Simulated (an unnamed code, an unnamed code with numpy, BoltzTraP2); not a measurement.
# MgI2 (invented, fluorite type): Seebeck coefficient, 300 K against p-type doping, fitted and tested on a withheld row

System: MgI2 (invented, fluorite type), 1 Mg and 2 I in the cell, space group Fm-3m. Cell as run: a = 5.324, b = 5.324, c = 5.324 Å, angles 60.0, 60.0, 60.0°, 3 atoms. From the study “MgI2 (invented, fluorite type): band edges, effective masses and transport”.

Method: DFT PBE, scalar-relativistic, plane waves, PAW (unnamed code). Settings shared by all rows: cutoff 420 eV. Semilocal functionals usually give gaps that are too small, and light masses that are too light along with them. Spin–orbit coupling is left out, which can shift and split bands of the heavier elements. The structure was built on a prototype and is not known to exist; its stability against other structures was not tested.

Boltzmann transport in rigid bands with a constant relaxation time, without phonon drag. Mean of the diagonal.

Computed values, one withheld:

```
p-type doping (cm⁻³)  Seebeck coefficient, 300 K (μV/K)
            1.000e17                              800.8
            1.000e18                                  ?
            3.000e18                              508.0
            1.000e19                              404.8
            3.000e19                              311.6
            1.000e20                              212.9
            3.000e20                              132.0
            1.000e21                               66.8
```

Q: What Seebeck coefficient, 300 K should the row at p-type doping = 1.000e18 cm⁻³ hold? Fit a suitable law to the other rows.

**Law.** For a non-degenerate semiconductor the Seebeck coefficient moves by (k/e) ln 10 = 198 μV/K for each decade of carriers, a straight line in log10 n. Only rows with |S| over 200 μV/K (a picked bound, near the onset of degeneracy) and past any maximum of |S| are used. In symbols, S = c0 + c1 log10 n, with Seebeck coefficient, 300 K in μV/K.

**Fit.** Least squares on 5 rows: the means are 18.7908 for log10 n and 447.62 for the value; the sums about the means are Sxx = 5.28223 and Sxy = -1037.54. So c1 = Sxy/Sxx = -196.421 and c0 = 447.62 − c1 × 18.7908 = 4138.52.

```csv
p-type doping (cm⁻³),log10 n,computed,fit,computed − fit
1.000e17,17,800.8,799.36,1.44
3.000e18,18.477,508.0,509.25,-1.25
1.000e19,19,404.8,406.52,-1.72
3.000e19,19.477,311.6,312.83,-1.23
1.000e20,20,212.9,210.10,2.80
```

The slope is -196 μV/K a decade, 99 % of the non-degenerate 198.

**Prediction.** At p-type doping = 1.000e18 cm⁻³, log10 n = 18, so the law predicts 602.94 μV/K. The computed value is 602.5 μV/K, 0.44 below the prediction (0.1 % of it). The row lies between fitted rows, so this is an interpolation. The miss is smaller than the rms residual of the fit, 1.79.

Wall times in the study that this comes from, which may hold more runs than are used here (unnamed code, PBE, MgI2, 3 atoms, cutoff 420 eV), all on 2 threads of Arm Neoverse V2, shared host:

| run | k-mesh | dense mesh | runs | wall time |
| --- | --- | --- | --- | --- |
| SCF | 4×4×4 | – | 1 | 1.4 s |
| cell relaxation | 6×6×6 | – | 2 | 5.3 to 7.2 s each |
| cell relaxation | 8×8×8 | – | 2 | 6.1 to 8.3 s each |
| SCF, dense-mesh levels and bands, from a saved state | 8×8×8 | 14×14×14 | 1 | 11 s |
| SCF and states at listed k-points, from a saved state | 8×8×8 | – | 1 | 12 s |

[Launcher and loader lines and one remark on files are left out of these logs.]

[Logs are printed without paths, hosts, clocks, repeated set-up lines and the standing remarks that a program may print on its own settings, such as how far it seeks lower states.]

[Hosts, paths, dates, database ids (printed as entryN), source tags and the programs' standing remarks are cut or masked in the printed files.]
